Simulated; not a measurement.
**What other settings do to the phonons of PbO (model cell, started as layered BN type)**

Wanted: the effect of changed and faulty phonon settings on PbO (model cell, started as layered BN type).

Main program and level: unnamed code; DFT PBEsol, scalar-relativistic, plane waves, PAW; PAW set soft_1.

The structure was built from a prototype and need not be the compound's stable phase.

## (1) Starting point

It takes space group P6_3/mmc (No. 194, hexagonal). Conventional cell: a = 4.239 Å, b = 4.239 Å, c = 5.243 Å, α = 90.00°, β = 90.00°, γ = 120.00°. Nearest to Pb lie 5 O at 2.45 to 2.62 Å. O has 5 Pb at 2.45 to 2.62 Å nearest. Farther neighbours and most contacts between anions are not listed.

## (2) Modes at Γ

The cell comes from relaxations at this level that are not shown. The zone centre comes first: it holds the modes that light can see, as far as symmetry allows. The response to a homogeneous field gives the Born charges and the dielectric tensor, and its change with displacement the Raman tensors.

Contents of input.yaml:

```yaml
crystal:
  lattice:
    - [4.2392552545, 2.9652e-06, 0.0]
    - [-2.1196301952, 3.671301261, 0.0]
    - [0.0, 0.0, 5.2432298645]
  atoms:
    - { symbol: Pb, position: [0.3333333333, 0.6666666667, 0.25] }
    - { symbol: Pb, position: [0.6666666667, 0.3333333333, 0.75] }
    - { symbol: O, position: [0.6666666667, 0.3333333333, 0.25] }
    - { symbol: O, position: [0.3333333333, 0.6666666667, 0.75] }
kpoints:
  mp_grid: { grid: [9, 9, 4] }
hamiltonian:
  xc: pbesol
  pseudopotentials: { kind: paw, paw: { folder: soft_1 }, xc_functional: pbe }
scf:
  occupations: { method: fixed }
output:
  eigenvalues: true
phonons:
  method: dfpt
  dielectric: true
  rigid_motions: translations
  raman: true
```

Run with:

```console
> dft run input.yaml --threads 4 --pin off --max-ram 10240MiB --backend cpu --events-out ev --progress --plain --runs-dir out
```

Numbers of over 12 decimals in the logs are rounded to 6 here.

The program printed:

```text
Engine: dft, aarch64-unknown-linux-gnu
Pseudopotentials: kind: paw
Pseudopotential: Pb, paw, valence charge 14, recommended cutoff 420 eV (normal), soft_1/Pb.paw
Pseudopotential: O, paw, valence charge 6, recommended cutoff 420 eV (normal), soft_1/O.paw
Functional definition: PBEsol
  exchange = pbesol_x
  correlation = pbesol_c
Crystal: 4 atoms, lattice volume = 81.603 Å³
Basis set: ecut = 420 eV, 1595 PW (Γ), exchange–correlation on 60×60×72 points (8 copies of the dense FFT grid, shifted against one another)
Bands: 24, of which v1, the nominal top of the filled ones, is band 20 counted from 1 (19 counted from 0)
Symmetry: 24 space group operations
k-points: 95 of 324 (irreducible under 2 space group operations, time reversal used)
Non-local potential: Pb, projectors of the file, l = 0: 2, l = 1: 2, l = 2: 2, l = 3: 1
Non-local potential: O, projectors of the file, l = 0: 2, l = 1: 2, l = 2: 1
PAW form: soft (Blöchl's): semilocal exchange-correlation on the pseudo side does not see the compensation charge
PAW frozen core: Pb, regenerated for the run's functional, and the local potential with it (the file was generated under x = pbe(κ = 0.804, μ = 0.219515), c = pbe(β = 0.066725))
PAW frozen core: O, regenerated for the run's functional, and the local potential with it (the file was generated under x = pbe(κ = 0.804, μ = 0.219515), c = pbe(β = 0.066725))
PAW one-centre angular grid: Pb, 590 points (default); XC on 64 Gauss nodes
PAW one-centre angular grid: O, 110 points (default); XC on 64 Gauss nodes
Initial density: superposition of atomic densities (chi_scale 0.1, normalization cell, long waves kept (reshape's long-wave potential 0.00 eV rms))
Initial wavefunctions: pseudopotential atomic-orbital guess
Functional: x = pbesol(κ = 0.804, μ = 0.123457), c = pbesol(β = 0.046)
SCF iter   1: F=—  HF=-24634.821767 eV  |F-HF|=—  |Δ(HF+E_count)|=         —  Δρ=3.20e-2  dr2=1.34e0  ethr=3.10e-3  ⟨swp⟩=5.0  Hψ=8633  notcnv=0  defer=171
preconditioner: auto → Resta (q_TF=auto, 2.423 Å⁻¹)  ε∞=3.9  [insulator: Δε(μ)=1.553 eV  Ē_g=15.229 eV  n_scr=22 (ndim 8)  ℏωp=26.0 eV  f_vac=0.007  ε∞_Penn≈3.9]
SCF iter   2: F=—  HF=-24634.599924 eV  |F-HF|=—  |Δ(HF+E_count)|=   2.22e-1  Δρ=2.37e-2  dr2=3.03e-1  ethr=3.10e-3  ⟨swp⟩=2.6  Hψ=4254  notcnv=0  defer=167
SCF iter   3: F=—  HF=-24634.560669 eV  |F-HF|=—  |Δ(HF+E_count)|=   3.93e-2  Δρ=1.01e-2  dr2=1.57e-1  ethr=7.57e-4  ⟨swp⟩=2.2  Hψ=3057  notcnv=0  defer=185
SCF iter   4: F=—  HF=-24634.539186 eV  |F-HF|=—  |Δ(HF+E_count)|=   2.15e-2  Δρ=2.28e-3  dr2=6.06e-3  ethr=3.94e-4  ⟨swp⟩=2.1  Hψ=2913  notcnv=0  defer=187
SCF iter   5: F=—  HF=-24634.541927 eV  |F-HF|=—  |Δ(HF+E_count)|=   2.74e-3  Δρ=8.60e-4  dr2=8.07e-4  ethr=1.52e-5  ⟨swp⟩=2.1  Hψ=3881  notcnv=0  defer=187
SCF iter   6: F=—  HF=-24634.543064 eV  |F-HF|=—  |Δ(HF+E_count)|=   1.14e-3  Δρ=1.75e-4  dr2=2.20e-5  ethr=2.02e-6  ⟨swp⟩=2.1  Hψ=3249  notcnv=0  defer=187
SCF iter   7: F=—  HF=-24634.543101 eV  |F-HF|=—  |Δ(HF+E_count)|=   3.66e-5  Δρ=2.71e-5  dr2=5.17e-7  ethr=5.51e-8  ⟨swp⟩=2.9  Hψ=4312  notcnv=0  defer=112
SCF iter   8: F=—  HF=-24634.543100 eV  |F-HF|=—  |Δ(HF+E_count)|=   1.21e-6  Δρ=3.92e-6  dr2=1.11e-8  ethr=1.29e-9  ⟨swp⟩=2.0  Hψ=3996  notcnv=0  defer=12
SCF iter   9: F=—  HF=-24634.543100 eV  |F-HF|=—  |Δ(HF+E_count)|=   2.46e-8  Δρ=1.05e-6  dr2=8.55e-10  ethr=2.77e-11  ⟨swp⟩=2.4  Hψ=4137  notcnv=0  defer=12
SCF iter  10: F=-24634.543100 eV  HF=-24634.543100 eV  |F-HF|=3.64e-11  |Δ(HF+E_count)|=   1.16e-9  Δρ=1.83e-7  dr2=2.00e-11  ethr=1.00e-12  ⟨swp⟩=9.3  Hψ=15342  notcnv=0
SCF 1 converged in 10 iterations: F = -24634.543100 eV  dr2 = 2.00e-11
  greatest PAW one-centre occupation: 0.983 electrons in one spin orbital (limit 2), on the Pb atom at site 1 (counted from 0), in its partial waves of l = 2
NSCF: frozen V_eff on 4 k-points
DFPT response loops at Γ: preconditioner auto → Resta (q_TF=auto, 2.423 Å⁻¹)  ε∞=7.1 (no band partly filled); β = 1.00, the filter's whole step (`scf.mixing.beta` (0.50) is not read by the response loops at its default; to damp them type it under 1.00, their step now; it binds the ground state too); Broyden in place of MSR1
── the response to a field inside a basis, on 12×12×8 k-points: an SCF that follows is theirs, and a resumed run solves both again ──
Bands: 21, of which v1, the nominal top of the filled ones, is band 20 counted from 1 (19 counted from 0)
k-points: 168
Initial density: handed on by an earlier stage of this run
Initial wavefunctions: pseudopotential atomic-orbital guess (no wavefunctions were taken with the density)
Eigensolver: Dense (168 Hₖ)
SCF iter   1: F=—  HF=-24634.547732 eV  |F-HF|=—  |Δ(HF+E_count)|=         —  Δρ=6.69e-4  dr2=2.02e-4  ethr=1.00e-1
preconditioner: auto → Resta (q_TF=auto, 2.423 Å⁻¹)  ε∞=4.7  [insulator: Δε(μ)=1.213 eV  Ē_g=13.523 eV  n_scr=22 (ndim 8)  ℏωp=26.0 eV  f_vac=0.092  ε∞_Penn≈4.7]
SCF iter   2: F=—  HF=-24634.547695 eV  |F-HF|=—  |Δ(HF+E_count)|=   3.74e-5  Δρ=3.85e-4  dr2=4.25e-5  ethr=5.04e-7
SCF iter   3: F=—  HF=-24634.547686 eV  |F-HF|=—  |Δ(HF+E_count)|=   8.25e-6  Δρ=1.64e-4  dr2=1.32e-5  ethr=1.06e-7
SCF iter   4: F=—  HF=-24634.547683 eV  |F-HF|=—  |Δ(HF+E_count)|=   3.00e-6  Δρ=1.82e-5  dr2=3.17e-7  ethr=3.30e-8
SCF iter   5: F=—  HF=-24634.547683 eV  |F-HF|=—  |Δ(HF+E_count)|=   2.97e-8  Δρ=2.88e-6  dr2=1.38e-8  ethr=7.92e-10
SCF iter   6: F=—  HF=-24634.547683 eV  |F-HF|=—  |Δ(HF+E_count)|=   1.01e-8  Δρ=1.17e-6  dr2=2.01e-9  ethr=3.45e-11
SCF iter   7: F=-24634.547683 eV  HF=-24634.547683 eV  |F-HF|=6.18e-11  |Δ(HF+E_count)|=   2.57e-9  Δρ=2.02e-7  dr2=3.52e-11  ethr=5.02e-12
SCF 1 converged in 7 iterations: F = -24634.547683 eV  dr2 = 3.52e-11
DFPT response loops at Γ: preconditioner auto → Resta (q_TF=auto, 2.423 Å⁻¹)  ε∞=7.0 (no band partly filled); β = 1.00, the filter's whole step (`scf.mixing.beta` (0.50) is not read by the response loops at its default; to damp them type it under 1.00, their step now; it binds the ground state too); Broyden in place of MSR1
DFPT response loops at Γ: mixed as the last ones told, above
WARN: field response: ε∞ stands inside a basis, on 12×12×8 points; the force constants stand on the 9×9×4 k-mesh, whose period is 9.51 times the interband length at k = (0.3333, 0.3333, -0.5000), direct gap 1.197 eV, under 14: take them and everything formed from them as unconverged, and compare with a denser kpoints.mp_grid
SCF converged after 10 iterations
Free energy (F): -24634.543100 eV
Harris-Foulkes:  -24634.543100 eV  (|F-HF|=3.64e-11)
Internal energy: -24634.543100 eV  (E = F + TS)
E sigma→0 (E₀):  -24634.543100 eV
Fermi energy:    8.807461 eV
--- Per-component energies (eV) ---
  E_band       = -110.217771
  E_kinetic    = 917.247361
  E_local      = -2872.122159  (includes V_loc(G=0)·N_el)
  E_nonlocal   = 719.465990
  E_hartree    = 1099.881323
  E_xc         = -551.628712
  E_vxc        = -459.475723  (∫ρ·V_xc dr)
  E_paw        = -20791.919603  (= ΣΔE_a)
  E_vpaw       = -615.097412  (= ΣTr[D̂ρ^β])
  E_aug_tail   = 0.001454  (compensation charges beyond the density's cutoff)
  E_ewald      = -3155.663670
  E_core_change = 0.194916  (= ΣΔE_core)
  E_smearing   = -0.000000  (= −TS)
  E_closure    = 0.000000  (closes the sum)
  Σ components = -24634.543100   (vs F -24634.543100, Δ=0.00e0)
--- Band table (eV; the first three rows and the last of 95) ---
  k-point 0: bands = [... 16 lower, 5.2983, 6.1487, 6.1715, 6.1715, 12.6429, 12.9015, 12.9015, 13.5961]
  k-point 1: bands = [... 16 lower, 5.4514, 6.0766, 6.0766, 6.7762, 12.1418, 12.8075, 12.8075, 13.2931]
  k-point 2: bands = [... 16 lower, 5.7929, 5.7929, 7.2590, 7.2590, 11.9917, 11.9917, 12.8660, 12.8660]
  k-point 94: bands = [... 16 lower, 6.2922, 6.2922, 8.2762, 8.2762, 10.1422, 10.1422, 12.5618, 12.5618]
--- Phonons (Γ-DFPT): 4 representative perturbations + reference, on 95 of 324 k-points (Σ response iterations 14) ---
  k mesh reduced under 2 symmetry operations, with k and −k counted as one. Each operation leaves every solved perturbation unchanged. A smaller set is not considered because the run solves the response to a homogeneous field
  ASR residual: 7.077e-5 → 0.000e0 eV/Å²; symmetrization residual: 1.266e-4 eV/Å²
  ASR residual per site (eV/Å²): 7.08e-5 7.08e-5 5.87e-5 5.87e-5
  Γ frequencies (cm⁻¹): -205.03 -127.48 0.00 0.00 0.00 57.94 57.94 102.21 217.86 217.86 247.42 247.42
  ε∞ (high-frequency dielectric tensor):
        8.279305     0.000000     0.000000
        0.000000     8.279305    -0.000000
        0.000000    -0.000000    10.681493
  softest optical mode at Γ: -205.03 cm⁻¹; the repairs (sum rule, projections) moved no ω² at Γ by more than (5.18 cm⁻¹)²
  Born effective charges Z* (e; rows j = field, columns β = displacement):
    site 0:
         2.41588    0.00000    0.00000
         0.00000    2.41588   -0.00000
         0.00000   -0.00000    3.59182
    site 1:
         2.41588    0.00000    0.00000
         0.00000    2.41588   -0.00000
         0.00000   -0.00000    3.59182
    site 2:
        -2.41588   -0.00000   -0.00000
        -0.00000   -2.41588    0.00000
        -0.00000    0.00000   -3.59182
    site 3:
        -2.41588   -0.00000   -0.00000
        -0.00000   -2.41588    0.00000
        -0.00000    0.00000   -3.59182
  Z* charge neutrality: 5.778e-2 e pre-enforcement
  solved inside a basis spanned on kpoints, on 12×12×8 k-points transformed towards the longest dipole: ε∞ is read to err by 4.8e-2, Z* by 6.9e-2 e (field_mesh: kpoints solves on kpoints); Z* is corrected for what the basis lacks
  Raman tensors (in the event stream and the table raman_tensors.tsv): an entry may err by 6.1e-2 Å², one of the second-order susceptibility by 1.1e-18 pm/V (basis, points and sum rule); their sum over the sites missed zero by 7.105e-15 Å² ahead of its enforcement
  optical modes at Γ without the LO–TO term, one row a degenerate level:
      ω (cm⁻¹)  modes    IR ((D/Å)²/amu)  static Raman (Å⁴/amu)  depolarisation
       -205.03      1             0.0000                 0.0000               —
       -127.48      1            40.0803                 0.0000               —
         57.94      2             0.0000                 8.2172           0.750
        102.21      1             0.0000                 0.0000               —
        217.86      2             0.0000               938.3073           0.750
        247.42      2            36.2646                 0.0000               —
  optical modes at Γ + LO–TO along q̂ = [1.0000, 0.0000, 0.0000]:
      ω (cm⁻¹)  modes    IR ((D/Å)²/amu)  static Raman (Å⁴/amu)  depolarisation
       -205.03      1             0.0000                 0.0000               —
       -127.48      1            40.0803                 0.0000               —
         57.94      2             0.0000                 8.2172           0.750
        102.21      1             0.0000                 0.0000               —
        217.86      2             0.0000               938.3073           0.750
        247.42      1            18.1323                 0.0000               —
        344.18      1            18.1323                 0.0000               —
  optical modes at Γ + LO–TO along q̂ = [0.0000, 1.0000, 0.0000]:
      ω (cm⁻¹)  modes    IR ((D/Å)²/amu)  static Raman (Å⁴/amu)  depolarisation
       -205.03      1             0.0000                 0.0000               —
       -127.48      1            40.0803                 0.0000               —
         57.94      2             0.0000                 8.2172           0.750
        102.21      1             0.0000                 0.0000               —
        217.86      2             0.0000               938.3073           0.750
        247.42      1            18.1323                 0.0000               —
        344.18      1            18.1323                 0.0000               —
  optical modes at Γ + LO–TO along q̂ = [0.0000, 0.0000, 1.0000]:
      ω (cm⁻¹)  modes    IR ((D/Å)²/amu)  static Raman (Å⁴/amu)  depolarisation
       -205.03      1             0.0000                 0.0000               —
         57.94      2             0.0000                 8.2172           0.750
        102.21      1             0.0000                 0.0000               —
        217.86      2             0.0000               938.3073           0.750
        247.42      2            36.2646                 0.0000               —
        286.05      1            40.0803                 0.0000               —
```

Elapsed: 8.5 min, on 4 threads of Arm Neoverse V1, shared host; peak memory 2.6 GiB.

Reading the cycles: dr2 is the Hartree energy of the density residual (eV), the measure of convergence; HF is the Harris–Foulkes estimate of the energy, which meets the free energy F at convergence.

A gap read on the k-mesh alone can miss the band edges.

Numbers from this step:

```yaml
gap_on_the_k_mesh: 1.197 eV
volume_per_atom: 20.40 Å³
sum_rule_residual_before_enforcement: 7.08e-5 eV/Å²
miss_of_the_charge_sum_rule: 0.05778 e
estimated_error_of_the_dielectric_tensor: 0.04823
estimated_error_of_the_born_charges: 0.06863 e
point_group: 6/mmm
highest_optical_mode_at_the_zone_centre_no_lo_to_term: 247.4 cm⁻¹
lowest_optical_zone_centre_mode: -205.0 cm⁻¹
mean_high_frequency_dielectric_constant: 9.080
largest_born_charge_third_of_the_trace: 2.808 e
top_of_the_zone_centre_spectrum_with_the_field: 344.2 cm⁻¹
```

Without the LO-TO term. Patterns of degenerate modes are one choice out of their space. The modes at Γ (shares of kinetic energy by element, %) (negative means imaginary):

```csv
mode,frequency (cm⁻¹),symmetry,Pb %,O %
1,-205.0,B1g,3,97
2,-127.5,A2u,7,93
3,0.0,acoustic,93,7
4,0.0,acoustic,93,7
5,0.0,acoustic,93,7
6,57.9,E2g,90,10
7,57.9,E2g,90,10
8,102.2,B1g,97,3
9,217.9,E2g,10,90
10,217.9,E2g,10,90
11,247.4,E1u,7,93
12,247.4,E1u,7,93
```

Displacements in mode 1 (-205.0 cm⁻¹), the largest set to 1:
```
Pb1  0.00  0.00  0.05
Pb2  0.00  0.00 -0.05
O3   0.00  0.00  1.00
O4   0.00  0.00 -1.00
```

Displacements in mode 2 (-127.5 cm⁻¹), the largest set to 1:
```
Pb1  0.00  0.00 -0.08
Pb2  0.00  0.00 -0.08
O3   0.00  0.00  1.00
O4   0.00  0.00  1.00
```

Before it was imposed, the acoustic sum rule was missed by 7.1e-5 eV/Å² and the charge sum rule by 0.058 e. The charge miss is large and points to the mesh or the basis. The lowest optical mode is imaginary, 205.0i cm⁻¹, so the energy falls along it.

The log warns of the k mesh: “the force constants stand on the 9×9×4 k-mesh, whose period is 9.51 times the interband length at k = (0.3333, 0.3333, -0.5000), direct gap 1.197 eV, under 14: take them and everything formed from them as unconverged”.

[end of part 1 of 3]

[Logs are printed without paths, hosts, clocks, repeated set-up lines and the standing remarks that a program may print on its own settings, such as how far it seeks lower states.]

[Hosts, paths, dates, database ids (printed as entryN), source tags and the programs' standing remarks are cut or masked in the printed files.]
